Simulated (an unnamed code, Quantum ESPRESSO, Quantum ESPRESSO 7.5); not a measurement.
## 1T-MgF2, 1 layer in a field-effect set-up

Aim: where the induced charge goes and how the bands change when 1T-MgF2, 1 layer is doped by a gate.

Program: Quantum ESPRESSO 7.5. Level of theory: plane-wave DFT, LDA, GBRV ultrasoft pseudopotentials (geometry by the unnamed code with PAW datasets; geometry under PBE). Results are calculated unless marked as measured.

### Step 1. Set-up

The cell holds 3 atoms: 2 F and 1 Mg. Cell: a = 3.100 Å, b = 3.100 Å, c = 23.789 Å, α = 90.0°, β = 90.0°, γ = 120.0°. It derives from MgF2. Vacuum lies along c.

This sheet is a model structure: its symmetry is held, and its stability is not tested here.

### Step 2. Geometry from the unnamed code

A relaxation in the unnamed code fixes the structure of this slab for the runs on it.

Input file input.yaml:

```yaml
crystal:
  lattice:
    - [3.1, 0.0, 0.0]
    - [-1.55, 2.6846787517, 0.0]
    - [0.0, 0.0, 23.788854382]
  atoms:
    - { symbol: F, position: [0.6666666667, 0.3333333333, 0.462401418] }
    - { symbol: Mg, position: [0.0, 0.0, 0.5] }
    - { symbol: F, position: [0.3333333333, 0.6666666667, 0.537598582] }
kpoints:
  mp_grid: { grid: [12, 12, 1] }
hamiltonian:
  xc: pbe
scf:
  occupations: { method: fermi_dirac, width: 0.05 }
  convergence: { dr2_threshold: 1.0e-08 }
efield:
  axis: 3
  dipole_correction: true
  ramp_position: 0.97
  ramp_width: 0.04
relax:
  f_tol: 0.01
  cell: { fix: [c, alpha, beta] }
output:
  write_potential: true
  write_density: true
  volumetric_format: npy
```

Command:

```sh
$ dft run input.yaml --threads 4 --pin off --max-ram 8192MiB --backend cpu --events-out ev --progress --plain --runs-dir out
```

Numbers of over 12 decimals in the logs are rounded to 6 here.

Output:

```text
Warning: relax.cell: scf.convergence.dr2_threshold = 1e-8 eV is looser than the 3e-10 eV advised for a relaxation that steers and ends on the stress (1e-10 eV for each atom of the cell: 3). What an SCF threshold leaves in a stress goes as its square root, and in the free energy as the threshold itself, and one threshold admits the most on a small cell: [figures from the program's tests cut] Set scf.convergence.dr2_threshold to 3e-10 eV or tighter. The threshold is an SCF's pass mark: one that does not reach it within its budget of iterations ends unconverged, or closes short of it on a stop that the run arms, and scf.convergence.dr2_threshold's page says what that costs each kind of run
Engine: dft, aarch64-unknown-linux-gnu
Pseudopotentials: kind: paw
Pseudopotential: F, paw, valence charge 7, recommended cutoff 420 eV (normal), F.paw
Pseudopotential: Mg, paw, valence charge 10, recommended cutoff 420 eV (normal), Mg.paw
Functional definition: PBE
  parameter kappa = 0.804
  parameter beta = 0.066725
  exchange = pbe_x(kappa = kappa, mu = beta*pi^2/3)
  correlation = pbe_c(beta = beta)
Crystal: 3 atoms, lattice volume = 197.983 Å³
Basis set: ecut = 420 eV, 3847 PW (Γ), exchange–correlation on 48×48×320 points (8 copies of the dense FFT grid, shifted against one another)
Bands: 16, of which v1, the nominal top of the filled ones, is band 12 counted from 1 (11 counted from 0)
Symmetry: 6 space group operations
k-points: 19 of 144 (time reversal used)
Non-local potential: F, projectors of the file, l = 0: 2, l = 1: 2, l = 2: 1
Non-local potential: Mg, projectors of the file, l = 0: 3, l = 1: 2, l = 2: 1
PAW form: soft (Blöchl's): semilocal exchange-correlation on the pseudo side does not see the compensation charge
PAW one-centre angular grid: F, 110 points (default); XC on 64 Gauss nodes
PAW one-centre angular grid: Mg, 110 points (default); XC on 64 Gauss nodes
Initial density: superposition of atomic densities (neutral atoms: chi_scale 0, normalization atom), corrected by the library's trained network
Initial wavefunctions: pseudopotential atomic-orbital guess
Functional: x = pbe(κ = 0.804, μ = 0.219515), c = pbe(β = 0.066725)
SCF iter   1: F=—  HF=-3545.213343 eV  |F-HF|=—  |Δ(HF+E_count)|=         —  Δρ=6.55e-4  dr2=1.78e-3  ethr=1.77e-3  p=0.000 e·Å  D=4.25e-7 V/Å  ΔV_dip=-0.00 eV  dr2_dipole=1.76e-11  V_vac-E_F(+/−)=5.41/5.41 eV  ⟨swp⟩=7.1  Hψ=1808  notcnv=0
efield: sawtooth ramp at fractional position 0.9700 (set: `efield.ramp_position`, or a place that a band, a saddle search or an elastic batch's reference lends), width 0.0400; the density the first Hamiltonian is built on has a dipole p = 0.000 e·Å; the dipole correction subtracts the counter field D = 4.25e-7 V/Å, which shifts the + side's vacuum level by -0.00 eV against the − side's; the planar-averaged density in the ramp window peaks in size at 8.5e-7 e/Å³
preconditioner: auto → none  [insulator: Δε(μ)=7.483 eV  Ē_g=17.509 eV  σ=0.050 eV  W_gap=1.00  n_scr=14 (ndim 8)  ℏωp=10.6 eV  f_vac=0.807  D(μ)=0.00/eV (n_scr^D=0)  ε∞_Penn≈1.4]
SCF iter   2: F=—  HF=-3545.214382 eV  |F-HF|=—  |Δ(HF+E_count)|=   1.04e-3  Δρ=4.29e-4  dr2=3.26e-4  ethr=7.42e-6  p=0.000 e·Å  D=3.26e-6 V/Å  ΔV_dip=-0.00 eV  dr2_dipole=2.73e-11  V_vac-E_F(+/−)=5.57/5.57 eV  ⟨swp⟩=3.6  Hψ=860  notcnv=0
SCF iter   3: F=—  HF=-3545.214331 eV  |F-HF|=—  |Δ(HF+E_count)|=   5.10e-5  Δρ=2.66e-4  dr2=1.02e-4  ethr=1.36e-6  p=-0.000 e·Å  D=-1.23e-6 V/Å  ΔV_dip=0.00 eV  dr2_dipole=3.49e-11  V_vac-E_F(+/−)=5.67/5.67 eV  ⟨swp⟩=2.1  Hψ=496  notcnv=0
SCF iter   4: F=—  HF=-3545.214315 eV  |F-HF|=—  |Δ(HF+E_count)|=   1.59e-5  Δρ=3.83e-5  dr2=4.72e-6  ethr=4.26e-7  p=0.000 e·Å  D=1.87e-6 V/Å  ΔV_dip=-0.00 eV  dr2_dipole=1.76e-12  V_vac-E_F(+/−)=5.69/5.69 eV  ⟨swp⟩=2.2  Hψ=451  notcnv=0
SCF iter   5: F=—  HF=-3545.214512 eV  |F-HF|=—  |Δ(HF+E_count)|=   1.97e-4  Δρ=7.54e-6  dr2=5.82e-8  ethr=1.97e-8  p=0.000 e·Å  D=6.33e-7 V/Å  ΔV_dip=-0.00 eV  dr2_dipole=1.53e-12  V_vac-E_F(+/−)=5.71/5.71 eV  ⟨swp⟩=2.0  Hψ=473  notcnv=0
SCF iter   6: F=-3545.214512 eV  HF=-3545.214512 eV  |F-HF|=6.58e-10  |Δ(HF+E_count)|=   4.75e-7  Δρ=1.97e-6  dr2=3.90e-9  ethr=4.17e-11  p=0.000 e·Å  D=2.16e-6 V/Å  ΔV_dip=-0.00 eV  dr2_dipole=4.15e-12  V_vac-E_F(+/−)=5.71/5.71 eV  ⟨swp⟩=10.0  Hψ=2023  notcnv=0
SCF 1 converged in 6 iterations: F = -3545.214512 eV  dr2 = 3.90e-9
  greatest PAW one-centre occupation: 1.000 electrons in one spin orbital (limit 2), on the Mg atom at site 1 (counted from 0), in its partial waves of l = 0
relax step   1: F+E_penalty+E_count = -3545.21451241 eV  Δ(F+E_penalty+E_count) = +0.000e0 eV  max|allowed force component| = 5.406e-1 eV/Å  Δτ_max = 0.0000 Å  P = +0.702 GPa  Ω = 197.983 Å³  fix = [c, alpha, beta]  reactions: c +0.774 GPa  (6 SCF iters, accepted)
Crystal: 3 atoms, lattice volume = 197.012 Å³
Initial density: handed on by an earlier stage of this run
Initial wavefunctions: those handed on with the density
iter 1 solved again at ethr=3.20e-5 eV; its pass at ethr=3.10e-3 eV (dr2=7.68e-3 eV) is discarded
SCF iter   1: F=—  HF=-3545.240058 eV  |F-HF|=—  |Δ(HF+E_count)|=         —  Δρ=1.72e-3  dr2=7.70e-3  ethr=3.20e-5  p=0.000 e·Å  D=2.39e-6 V/Å  ΔV_dip=-0.00 eV  dr2_dipole=8.65e-12  V_vac-E_F(+/−)=5.73/5.73 eV  ⟨swp⟩=2.2  Hψ=1684  notcnv=0
efield: sawtooth ramp at fractional position 0.9700 (set: `efield.ramp_position`, or a place that a band, a saddle search or an elastic batch's reference lends), width 0.0400; the density the first Hamiltonian is built on has a dipole p = 0.000 e·Å; the dipole correction subtracts the counter field D = 2.39e-6 V/Å, which shifts the + side's vacuum level by -0.00 eV against the − side's; the planar-averaged density in the ramp window peaks in size at 1.1e-6 e/Å³
preconditioner: auto → none  [insulator: Δε(μ)=7.488 eV  Ē_g=17.572 eV  σ=0.050 eV  W_gap=1.00  n_scr=14 (ndim 8)  ℏωp=10.6 eV  f_vac=0.806  D(μ)=0.00/eV (n_scr^D=0)  ε∞_Penn≈1.4]
SCF iter   2: F=—  HF=-3545.236645 eV  |F-HF|=—  |Δ(HF+E_count)|=   3.41e-3  Δρ=4.80e-4  dr2=3.18e-4  ethr=3.20e-5  p=0.000 e·Å  D=3.98e-7 V/Å  ΔV_dip=-0.00 eV  dr2_dipole=1.30e-12  V_vac-E_F(+/−)=5.84/5.84 eV  ⟨swp⟩=2.3  Hψ=499  notcnv=0
SCF iter   3: F=—  HF=-3545.236557 eV  |F-HF|=—  |Δ(HF+E_count)|=   8.78e-5  Δρ=2.10e-4  dr2=2.75e-5  ethr=1.32e-6  p=0.000 e·Å  D=1.47e-6 V/Å  ΔV_dip=-0.00 eV  dr2_dipole=2.57e-12  V_vac-E_F(+/−)=5.85/5.85 eV  ⟨swp⟩=2.0  Hψ=418  notcnv=0
[...]
SCF iter   5: F=—  HF=-3545.241898 eV  |F-HF|=—  |Δ(HF+E_count)|=   2.01e-5  Δρ=5.31e-6  dr2=3.09e-8  ethr=5.49e-9  p=0.000 e·Å  D=1.49e-6 V/Å  ΔV_dip=-0.00 eV  dr2_dipole=4.34e-15  V_vac-E_F(+/−)=5.93/5.93 eV  ⟨swp⟩=2.5  Hψ=524  notcnv=0
SCF iter   6: F=-3545.241898 eV  HF=-3545.241898 eV  |F-HF|=3.07e-10  |Δ(HF+E_count)|=   2.08e-8  Δρ=5.96e-7  dr2=2.50e-10  ethr=4.17e-11  p=0.000 e·Å  D=1.56e-6 V/Å  ΔV_dip=-0.00 eV  dr2_dipole=3.69e-15  V_vac-E_F(+/−)=5.93/5.93 eV  ⟨swp⟩=9.2  Hψ=1925  notcnv=0
SCF 3 converged in 6 iterations: F = -3545.241898 eV  dr2 = 2.50e-10
relax step   3: F+E_penalty+E_count = -3545.24189780 eV  Δ(F+E_penalty+E_count) = -5.281e-3 eV  max|allowed force component| = 2.104e-2 eV/Å  Δτ_max = 0.0168 Å  P = +0.106 GPa  Ω = 198.055 Å³  energy of the carried Pulay correction = -5.366e-5 eV  fix = [c, alpha, beta]  reactions: c +0.024 GPa  (6 SCF iters, accepted)
[...]
relax step   4: F+E_penalty+E_count = -3545.24164296 eV  Δ(F+E_penalty+E_count) = +2.548e-4 eV  max|allowed force component| = 4.527e-3 eV/Å  Δτ_max = 0.0006 Å  P = +0.006 GPa  Ω = 199.131 Å³  energy of the carried Pulay correction = -8.537e-4 eV  fix = [c, alpha, beta]  reactions: c -0.021 GPa  (5 SCF iters, accepted)
Initial wavefunctions: pseudopotential atomic-orbital guess (no wavefunctions were taken with the density)
iter 1 solved again at ethr=1.82e-7 eV; its pass at ethr=3.10e-3 eV (dr2=4.36e-5 eV) is discarded
SCF iter   1: F=—  HF=-3545.242454 eV  |F-HF|=—  |Δ(HF+E_count)|=         —  Δρ=3.03e-5  dr2=2.53e-7  ethr=1.82e-7  p=0.000 e·Å  D=1.08e-6 V/Å  ΔV_dip=-0.00 eV  dr2_dipole=1.14e-15  V_vac-E_F(+/−)=5.93/5.93 eV  ⟨swp⟩=4.2  Hψ=2863  notcnv=0
efield: sawtooth ramp at fractional position 0.9700 (set: `efield.ramp_position`, or a place that a band, a saddle search or an elastic batch's reference lends), width 0.0400; the density the first Hamiltonian is built on has a dipole p = 0.000 e·Å; the dipole correction subtracts the counter field D = 1.08e-6 V/Å, which shifts the + side's vacuum level by -0.00 eV against the − side's; the planar-averaged density in the ramp window peaks in size at 5.7e-7 e/Å³
preconditioner: auto → none  [insulator: Δε(μ)=7.440 eV  Ē_g=17.573 eV  σ=0.050 eV  W_gap=1.00  n_scr=14 (ndim 8)  ℏωp=10.5 eV  f_vac=0.805  D(μ)=0.00/eV (n_scr^D=0)  ε∞_Penn≈1.4]
SCF iter   2: F=—  HF=-3545.242470 eV  |F-HF|=—  |Δ(HF+E_count)|=   1.55e-5  Δρ=1.29e-5  dr2=8.48e-8  ethr=1.05e-9  p=0.000 e·Å  D=1.10e-6 V/Å  ΔV_dip=-0.00 eV  dr2_dipole=1.33e-14  V_vac-E_F(+/−)=5.93/5.93 eV  ⟨swp⟩=2.7  Hψ=596  notcnv=0
SCF iter   3: F=—  HF=-3545.242489 eV  |F-HF|=—  |Δ(HF+E_count)|=   1.87e-5  Δρ=6.66e-6  dr2=1.22e-8  ethr=3.53e-10  p=0.000 e·Å  D=1.02e-6 V/Å  ΔV_dip=-0.00 eV  dr2_dipole=6.88e-17  V_vac-E_F(+/−)=5.93/5.93 eV  ⟨swp⟩=2.0  Hψ=420  notcnv=0
iter 4 met the thresholds in force, and the SCF goes on: an eigenvalue changes by 7.87 meV, over its tolerance of 3.16 meV (output.eigenvalues, Limitations)
SCF iter   4: F=-3545.242498 eV  HF=-3545.242498 eV  |F-HF|=2.21e-7  |Δ(HF+E_count)|=   9.64e-6  Δρ=4.00e-7  dr2=9.50e-11  ethr=4.17e-11  p=0.000 e·Å  D=1.00e-6 V/Å  ΔV_dip=-0.00 eV  dr2_dipole=8.32e-15  V_vac-E_F(+/−)=5.93/5.93 eV  ⟨swp⟩=14.5  Hψ=2401  notcnv=0
SCF iter   5: F=-3545.242498 eV  HF=-3545.242498 eV  |F-HF|=7.31e-9  |Δ(HF+E_count)|=   2.14e-7  Δρ=1.07e-7  dr2=1.04e-11  ethr=1.00e-12  p=0.000 e·Å  D=1.13e-6 V/Å  ΔV_dip=-0.00 eV  dr2_dipole=1.23e-14  V_vac-E_F(+/−)=5.93/5.93 eV  ⟨swp⟩=7.5  Hψ=1954  notcnv=0
SCF 5 converged in 5 iterations: F = -3545.242498 eV  dr2 = 1.04e-11
relax step   5: F+E_penalty+E_count = -3545.24249837 eV  Δ(F+E_penalty+E_count) = -8.554e-4 eV  max|allowed force component| = 4.517e-3 eV/Å  Δτ_max = 0.0000 Å  P = +0.015 GPa  Ω = 199.131 Å³  fix = [c, alpha, beta]  reactions: c -0.008 GPa  stress off target by 2.70e-2 GPa on what of the cell is left free  SCF on the basis re-selected at this cell (its energy is not comparable with the rows above)  (5 SCF iters)
basis re-selected at this cell: Δ(F+E_penalty+E_count) = -8.554e-4 eV, ΔP = +0.010 GPa vs the last step (what re-selecting the basis moved, of the pressure what is left beyond the Pulay correction that the steps carried, after the strain that the cell walked since its last selection, with what the two solves' SCF thresholds leave and, on support functions, any second-order correction that the steps lacked; it is no m [...]
WARN: The output density's exchange-correlation potential varies sharply where the density is thin. Do not read a vacuum level from v_tot or v_xc, or from such a field of the output density. On a cell that repeats whose density bears no net charge and no dipole along the vacuum's axis use v_es (v_loc + v_h of the components); under efield.dipole_correction with no amplitude use v_es + v_field, which holds any externa [...]
SCF converged after 5 iterations
an eigenvalue changed by more than its tolerance at an iteration that met the thresholds in force, so the SCF went on 1 time: the last check found none over its tolerance
Free energy (F): -3545.242498 eV
Harris-Foulkes:  -3545.242498 eV  (|F-HF|=7.31e-9)
Internal energy: -3545.242498 eV  (E = F + TS)
E sigma→0 (E₀):  -3545.242498 eV
Fermi energy:    -3.976192 eV
Dipole field:    D = 0.000001 V/Å  (p = 0.000001 e·Å, saw-weighted, corrected)
Work function:   Φ+ = 5.9306 eV   Φ− = 5.9307 eV
Levels:          The Fermi level and band energies are counted from a zero that moves with the ramp; work functions are not
--- Per-component energies (eV) ---
  E_band       = -646.792767
  E_kinetic    = 492.416314
  E_local      = -21677.862791  (includes V_loc(G=0)·N_el)
  E_nonlocal   = 241.634055
  E_hartree    = 10350.610623
  E_xc         = -190.099521
  E_vxc        = -243.890316  (∫ρ·V_xc dr)
  E_paw        = -693.729416  (= ΣΔE_a)
  E_vpaw       = -160.315307  (= ΣTr[D̂ρ^β])
  E_aug_tail   = 0.004184  (compensation charges beyond the density's cutoff)
  E_efield     = 0.000000  (sawtooth field / dipole correction)
  E_vefield    = -0.000006  (∫n·V_field dr)
  E_ewald      = 7931.784053
  E_smearing   = -0.000000  (= −TS)
  E_closure    = 0.000000  (closes the sum)
  Σ components = -3545.242498   (vs F -3545.242498, Δ=0.00e0)
--- Forces (eV/Å), atoms counted from 1 ---
  atom   1  F      0.00000000    -0.00000000     0.00451686
  atom   2  Mg     0.00000000    -0.00000000    -0.00000127
  atom   3  F      0.00000000     0.00000000    -0.00451544
  max |Σ_I F_I| component: 1.50e-7 eV/Å
--- Stress (GPa, compression-positive) ---
        0.027004       0.000000       0.000000
        0.000000       0.027004       0.000000
        0.000000       0.000000      -0.007644
  P = ⅓ Tr σ = 0.0155 GPa (0.155 kbar)
--- Band table (eV; the first three rows and the last of 19) ---
  k-point 0: bands = [... 8 lower, -8.8206, -8.1813, -8.1813, -8.0277, -0.3502, 1.1890, 1.9345, 2.3963]
  k-point 1: bands = [... 8 lower, -8.8455, -8.2832, -8.1935, -7.9483, -0.1180, 1.3284, 2.0802, 2.5423]
  k-point 2: bands = [... 8 lower, -8.9117, -8.4930, -8.2277, -7.8368, 0.5159, 1.7416, 2.5165, 2.9773]
  k-point 18: bands = [... 8 lower, -9.9355, -8.8270, -8.0484, -8.0484, 5.7200, 6.3015, 6.3015, 6.5710]
--- Relaxed structure (4 steps of the walk, 4 accepted, 1 SCFs on fresh bases) ---
  F+E_penalty+E_count = -3545.24249837 eV   max|allowed force component| = 4.517e-3 eV/Å   (the final SCF, on the basis selected at the relaxed cell)
  cell:  # Å, volume = 199.1315 Å³
    - [3.108980, 3.3231445975852683e-19, 0]
    - [-1.554490, 2.692455, 0]
    - [0, 0, 23.788854382]
  atoms:
    - { symbol: F, position: [0.666667, 0.333333, 0.460363] }
    - { symbol: Mg, position: [0, 0, 0.500000] }
    - { symbol: F, position: [0.333333, 0.666667, 0.539637] }
```

Elapsed: 6.1 s, on 4 threads of Arm Neoverse V2, shared host; peak memory 0.43 GiB.

Step by step:

```csv
step,energy less that of the first step (eV),largest force component (eV/Å),pressure (GPa),volume (Å³)
1,0.0000,0.5406,0.70,197.98
2,-0.0221,0.2272,0.41,197.01
3,-0.0274,0.0210,0.11,198.05
4,-0.0271,0.0045,0.01,199.13
5*,-0.0280,0.0045,0.02,199.13
```

Relaxation steps marked * repeat the geometry before them on a plane-wave basis chosen anew for their cell, so energy and pressure can jump there.

Forces are held to the 6 operations that the run works with; a distortion that breaks them can't arise in this run.

```csv
cell as run,before,after,change
a (Å),3.100,3.109,+0.3 %
b (Å),3.100,3.109,+0.3 %
```

The atoms that moved most (Å, along periodic axes as changes of fractional coordinates times the final cell, across vacuum about the mean position):

```csv
atom,dx,dy,dz,length
F3,0.000,0.000,0.048,0.048
F1,0.000,0.000,-0.048,0.048
```

Final coordinates:

```cif
data_structure
_symmetry_space_group_name_H-M 'P 1'
_symmetry_Int_Tables_number 1
_cell_length_a 3.1090
_cell_length_b 3.1090
_cell_length_c 23.7889
_cell_angle_alpha 90.000
_cell_angle_beta 90.000
_cell_angle_gamma 120.000
_cell_volume 199.13
loop_
_atom_site_label
_atom_site_type_symbol
_atom_site_fract_x
_atom_site_fract_y
_atom_site_fract_z
_atom_site_occupancy
F1 F 0.66667 0.33333 0.46036 1
Mg2 Mg 0.00000 0.00000 0.50000 1
F3 F 0.33333 0.66667 0.53964 1
```

Numbers from this step:

| Item | Value |
| --- | --- |
| free energy | -3545.2425 eV |
| Fermi energy | -3.976 eV |
| gap by band count | 7.439 eV |
| symmetry operations | 6 |
| dipole along the normal | 1.08e-6 e·Å |
| vacuum level at the upper face over a Fermi level inside the gap | 5.931 eV |
| vacuum level at the lower face over a Fermi level inside the gap | 5.931 eV |

(Part 1 of 8 ends here.)

[Logs are printed without paths, hosts, clocks, repeated set-up lines and the standing remarks that a program may print on its own settings, such as how far it seeks lower states.]

[Hosts, paths, dates, database ids (printed as entryN), source tags and the programs' standing remarks are cut or masked in the printed files.]

[Maps of the electrostatic potential energy from the unnamed code leave out the sawtooth potential of an applied field or a dipole correction, so their vacuum need not be flat; planar profiles and work functions include it.]
